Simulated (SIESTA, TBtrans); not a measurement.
# Transport through 5 atomic layers of GaAs(001), As-terminated, between Ag(100) leads (relaxed at zero bias, lead layers held), part 3 of 3

A study of how the conductance of 5 atomic layers of GaAs(001), As-terminated, between Ag(100) leads (relaxed at zero bias, lead layers held) changes with the level of theory. The current runs along the third cell vector; the first and last atoms are layers of the leads.

SIESTA 5.4.2 and TBtrans 5.4.2; PBE, numerical atomic orbitals (DZP), PseudoDojo norm-conserving files converted to PSML; other levels are named step by step (the session's first sound run).

So far, transmission at the Fermi level: step 5 (transmission at zero bias, case PBE, DZP, periodic) 0.330. Also open channels of the lead: step 5 1.84.

### Step 6. Self-consistent junction, 0 V, case basis SZP

This step: PBE, numerical atomic orbitals (SZP), PseudoDojo norm-conserving files converted to PSML; periodic run of the junction (SIESTA 5.4.2).

Changed here: basis SZP. A smaller basis is cheaper as a rule and a larger one more complete; the conductance shows what that is worth. The electrode was run again at this level first.

Input file DEV.fdf:

```
SystemLabel DEV
NumberOfAtoms 31
NumberOfSpecies 3
%block ChemicalSpeciesLabel
  1 47 Ag
  2 33 As
  3 31 Ga
%endblock ChemicalSpeciesLabel
LatticeConstant 1.0 Ang
%block LatticeVectors
  4.150000 0.000000 0.000000
  0.000000 4.150000 0.000000
  0.000000 0.000000 34.060170
%endblock LatticeVectors
AtomicCoordinatesFormat Ang
%block AtomicCoordinatesAndAtomicSpecies
  0.000000 0.000000 1.037500 1
  2.075000 2.075000 1.037500 1
  2.075000 0.000000 3.112500 1
  0.000000 2.075000 3.112500 1
  0.000000 0.000000 5.187500 1
  2.075000 2.075000 5.187500 1
  2.075000 0.000000 7.262500 1
  0.000000 2.075000 7.262500 1
  0.000000 0.000000 9.315765 1
  2.075000 2.075000 9.312442 1
  2.075000 -0.000000 11.260061 1
  0.000000 2.075000 11.499387 1
  -0.000000 0.000000 13.189437 2
  2.075000 -0.000000 14.616601 3
  2.075000 2.075000 15.990649 2
  0.000000 2.075000 17.366315 3
  0.000000 0.000000 18.793554 2
  2.075000 0.000000 20.484994 1
  -0.000000 2.075000 20.725331 1
  -0.000000 0.000000 22.672366 1
  2.075000 2.075000 22.675998 1
  2.075000 -0.000000 24.731772 1
  -0.000000 2.075000 24.738206 1
  0.000000 0.000000 26.797670 1
  2.075000 2.075000 26.797670 1
  2.075000 0.000000 28.872670 1
  0.000000 2.075000 28.872670 1
  0.000000 0.000000 30.947670 1
  2.075000 2.075000 30.947670 1
  2.075000 0.000000 33.022670 1
  0.000000 2.075000 33.022670 1
%endblock AtomicCoordinatesAndAtomicSpecies
XC.Functional GGA
XC.Authors PBE
PAO.BasisSize SZP
PAO.EnergyShift 0.01 Ry
PAO.SplitNorm 0.15
Mesh.Cutoff 300 Ry
ElectronicTemperature 300 K
Spin non-polarized
MaxSCFIterations 200
SCF.MustConverge true
SCF.DM.Tolerance 0.0001
SCF.H.Tolerance 0.001 eV
SCF.Mixer.Method Pulay
SCF.Mixer.Weight 0.05
SCF.Mixer.History 10
WriteMullikenPop 1
%block kgrid.MonkhorstPack
  6 0 0 0.0
  0 6 0 0.0
  0 0 2 0.0
%endblock kgrid.MonkhorstPack
%block TS.Elecs
  Left
  Right
%endblock TS.Elecs
%block TS.Elec.Left
  HS ELEC.TSHS
  DM-init bulk
  chemical-potential Left
  semi-inf-direction -A3
  electrode-position 1
  bulk true
  Eta 0.0001 eV
  Out-of-core true
  tbt.Out-of-core false
%endblock TS.Elec.Left
%block TS.Elec.Right
  HS ELEC.TSHS
  DM-init bulk
  chemical-potential Right
  semi-inf-direction +A3
  electrode-position end -1
  bulk true
  Eta 0.0001 eV
  Out-of-core true
  tbt.Out-of-core false
%endblock TS.Elec.Right
%block TS.ChemPots
  Left
  Right
%endblock TS.ChemPots
%block TS.ChemPot.Left
  mu V/2
  contour.eq
    begin
      C-Left
      T-Left
    end
%endblock TS.ChemPot.Left
%block TS.Contour.C-Left
  part circle
  from -110.0 eV + V/2 to -10 kT + V/2
  points 40
  method g-legendre
%endblock TS.Contour.C-Left
%block TS.Contour.T-Left
  part tail
  from prev to inf
  points 10
  method g-fermi
%endblock TS.Contour.T-Left
%block TS.ChemPot.Right
  mu -V/2
  contour.eq
    begin
      C-Right
      T-Right
    end
%endblock TS.ChemPot.Right
%block TS.Contour.C-Right
  part circle
  from -110.0 eV - V/2 to -10 kT - V/2
  points 40
  method g-legendre
%endblock TS.Contour.C-Right
%block TS.Contour.T-Right
  part tail
  from prev to inf
  points 10
  method g-fermi
%endblock TS.Contour.T-Right
TS.Elecs.Neglect.Principal true
TS.Contours.Eq.Pole 2.5 eV
%block TS.Contours.nEq
  neq
%endblock TS.Contours.nEq
%block TS.Contour.nEq.neq
  part line
  from -|V|/2 - 5 kT to |V|/2 + 5 kT
  delta 0.02 eV
  method mid-rule
%endblock TS.Contour.nEq.neq
Diag.ParallelOverK true
SaveElectrostaticPotential true
DM.UseSaveDM true
SolutionMethod diagon
TS.HS.Save true
```

Launch:

```
$ OMP_NUM_THREADS=1 mpirun -n 4 siesta DEV.fdf > szp.scf0.out
```

Log:

```text
[...]
initatomlists: Number of atoms, orbitals, and projectors:     31   408   558
siesta: k-grid: Number of k-points = 46
Attempting to read DM from file... Failed...
InitMesh: MESH = 48 x 48 x 360 = 829440
[...]
iscf     Eharris(eV)        E_KS(eV)     FreeEng(eV)     dDmax    Ef(eV) dHmax(eV)
[...]
scf:   25  -122452.776658  -122452.776659  -122452.794057  0.000033 -2.536329  0.001338
   scf:   26  -122452.776658  -122452.776659  -122452.794057  0.000016 -2.536373  0.001317
   scf:   27  -122452.776658  -122452.776658  -122452.794057  0.000020 -2.536446  0.001096
   scf:   28  -122452.776659  -122452.776658  -122452.794057  0.000016 -2.536504  0.000965
[...]
SCF Convergence by DM+H criterion
max |DM_out - DM_in|         :     0.0000158330
max |H_out - H_in|      (eV) :     0.0009648685
SCF cycle converged after 28 iterations
siesta:         Total = -122452.776658
siesta:         Fermi =      -2.536504
Job completed
```

The job ended after 2 min (4 MPI ranks of Arm Neoverse V2, shared host; peak memory 1.2 GiB).

Numbers from this step:

| Item | Value |
| --- | --- |
| free energy | -122452.7941 eV |
| Fermi energy | -2.537 eV |
| orbitals | 408 |
| lead step | 0.01016 eV |

Counted from each run's Fermi level, the end layer's on-site energies lie 0.010 eV from those of the bulk electrode, a small step on average. The largest force on an atom between the electrode layers is 0.54 eV/Å.

### Step 7. Transmission at zero bias, case basis SZP

This step: PBE, numerical atomic orbitals (SZP), PseudoDojo norm-conserving files converted to PSML; Hamiltonian of the periodic cell between leads' self-energies (TBtrans 5.4.2).

Input file TBT.fdf:

```
TS.Voltage 0 eV
TBT.HS DEV.TSHS
%block TBT.k
  12 0 0 0.0
  0 12 0 0.0
  0 0 1 0.0
%endblock TBT.k
%block TBT.Contour.line
  from -1.02 eV to 1.02 eV
  delta 0.04 eV
  method mid-rule
%endblock TBT.Contour.line
TBT.T.Bulk true
TBT.DOS.Gf true
TBT.T.Eig 0
TBT.Elecs.Eta 0.0001 eV
%include DEV.fdf
```

Launch:

```
$ OMP_NUM_THREADS=1 mpirun -n 4 tbtrans TBT.fdf > szp.tbt0.out
```

Log:

```text
[set-up: chosen lines alone; mixer, timer, moment and ruler lines and repeats of a warning are left out throughout]
                           *  WELCOME TO TBtrans  *
reinit: Reading from file TBT.fdf
reinit: System Label: DEV
tbt: Number of transport k-points = 74
tbt: Electronic temperature (reference)             =  300.0000 K
tbt: No applied bias
tbt:           >> Electrodes <<
tbt: >> Left
tbt:   Chemical shift                               =    0.000000 eV
tbt:   Electronic temperature                       =  300.000000 K
[...]
tbt:   Electronic temperature                       =  300.000000 K
tbt:   Electrode self-energy imaginary Eta          =  0.1000E-03 eV
ts:              >> TBtrans contour <<
 Left principal cell is perfect!
 Right principal cell is perfect!
Region (15): [A]-device
  [ 9 -- 23 ]
  [ 1 -- 8 ]
  [ 9 -- 14 ]
  [ 24 -- 31 ]
  [ 17 -- 23 ]
Region (3): [TRI] device region
tbt: [memory] sum of electrode and sparse: 7.502 MB
tbt: Estimated file size of DEV.TBT.nc: 5.925 MB
[...]
Currents (ensure entire Fermi function window):
Left -> Right, V [V] / I [A]:  0.00000     V /  0.00000     A
Left -> Right, V [V] / P [W]:  0.00000     V /  0.00000     W
```

Wall time 1.9 min (4 MPI ranks); peak memory 0.2 GiB.

This step gave:

| Quantity | Value |
| --- | --- |
| transmission at the Fermi level | 0.3113 |
| conductance | 0.3117 G₀ |
| conductance per area | 1.40e14 S/m² |

One spin. Transmission against energy, zero at the Fermi level:

energy (eV), transmission and a bar from the least value:
```
   -1.000      0.312 ##
   -0.920      0.324 #####
   -0.880      0.343 ##########
   -0.800      0.381 ####################
   -0.720      0.383 ####################
   -0.640      0.351 ############
   -0.600      0.346 ###########
   -0.520      0.333 ########
   -0.440      0.319 ####
   -0.360      0.319 ####
   -0.320      0.342 ##########
   -0.240      0.359 ##############
   -0.200      0.374 ##################
   -0.160      0.357 #############
   -0.120      0.325 ######
   -0.040      0.303 
    0.000      0.311 ##
    0.040      0.323 #####
    0.120      0.311 ##
    0.160      0.305 
    0.240      0.321 ####
    0.320      0.332 #######
    0.360      0.338 #########
    0.440      0.341 #########
    0.520      0.348 ###########
    0.600      0.357 #############
    0.640      0.362 ###############
    0.720      0.372 #################
    0.800      0.382 ####################
    0.880      0.396 #######################
    0.920      0.403 #########################
    1.000      0.423 ##############################
```

The conductance is 0.312 G0, 5.6 % under that of the case PBE, DZP, periodic. Per area that is a resistance of 0.00713 Ω µm², or 5.92 fΩ m² once the contact resistance of the lead's 1.840 channels (thermal mean) is taken off.

### Step 8. The ladder of levels

This step: transmission of one junction over levels of basis, functional and code, with cost (SIESTA post-processed).

The levels are set side by side. They share one geometry, unless a row names other leads, so they differ by the settings that each row names.

Times from shared hosts. Ladder, by row:

| level | program | T at E_F, sum over listed spins | conductance (G0) | r.m.s. of T(E) from the first row | core-minutes, all zero-bias steps |
| --- | --- | --- | --- | --- | --- |
| PBE, DZP, periodic | TBtrans | 0.3298 | 0.33 | 0 | 42.53 |
| basis SZP | TBtrans | 0.3113 | 0.3117 | 0.01935 | 16.41 |

1e-10 stands for smaller values and for energies where a level's lead has no channel. Table of transmission by energy, zero at the Fermi level:

| energy (eV) | PBE, DZP, periodic | basis SZP |
| --- | --- | --- |
| -1.000 | 0.332 | 0.312 |
| -0.920 | 0.354 | 0.324 |
| -0.800 | 0.399 | 0.381 |
| -0.720 | 0.401 | 0.383 |
| -0.600 | 0.363 | 0.346 |
| -0.520 | 0.351 | 0.333 |
| -0.440 | 0.336 | 0.319 |
| -0.320 | 0.359 | 0.342 |
| -0.240 | 0.375 | 0.359 |
| -0.200 | 0.386 | 0.374 |
| -0.160 | 0.373 | 0.357 |
| -0.040 | 0.323 | 0.303 |
| 0.000 | 0.330 | 0.311 |
| 0.040 | 0.339 | 0.323 |
| 0.120 | 0.332 | 0.311 |
| 0.160 | 0.320 | 0.305 |
| 0.240 | 0.347 | 0.321 |
| 0.320 | 0.354 | 0.332 |
| 0.440 | 0.363 | 0.341 |
| 0.520 | 0.367 | 0.348 |
| 0.600 | 0.375 | 0.357 |
| 0.720 | 0.388 | 0.372 |
| 0.800 | 0.399 | 0.382 |
| 0.920 | 0.420 | 0.403 |
| 1.000 | 0.441 | 0.423 |

### Step 9. Summary of results

* conductance, PBE, DZP, periodic: 0.330 G₀
* conductance, basis SZP: 0.312 G₀
* largest force component left on a free atom in the relaxation shown, at its settings: 0.0657 eV/Å

What this shows: The conductance is 0.330 G0 by PBE, DZP, periodic and spans 0.312 (basis SZP) to 0.330 G0 (PBE, DZP, periodic) over the 2 levels of the ladder counted here; side tests aren't counted. So the choice hardly matters here. In the case PBE, DZP, periodic the junction passes 18 % of what the lead's channels allow. Among rungs that give a conductance the cost spans 16 to 43 core-minutes on shared hosts, where costs within about 30 % count as alike and the number of cycles enters too; among the ladder's rungs the cheapest within 10 % of the conductance by PBE, DZP, periodic is basis SZP, a match at the Fermi level that need not hold over the whole curve. The transverse mesh and the energy step were not refined, so the conductance is not shown to be converged. The barrier is strained to the lead's lattice, with one termination and registry; semilocal functionals give it too small a gap. Of the session's 8 records, 1 is not shown: repeated electrode runs and relaxations, cycles of the same form as earlier ones, some side tests of settings, or summaries that rest on unsound runs.

[Logs are printed without paths, hosts, clocks, repeated set-up lines and the standing remarks that a program may print on its own settings, such as how far it seeks lower states.]

[Hosts, paths, dates, database ids (printed as entryN), source tags and the programs' standing remarks are cut or masked in the printed files.]

[The hand estimate by Mott's formula is printed only where it lies within 25 % of the full integral.]
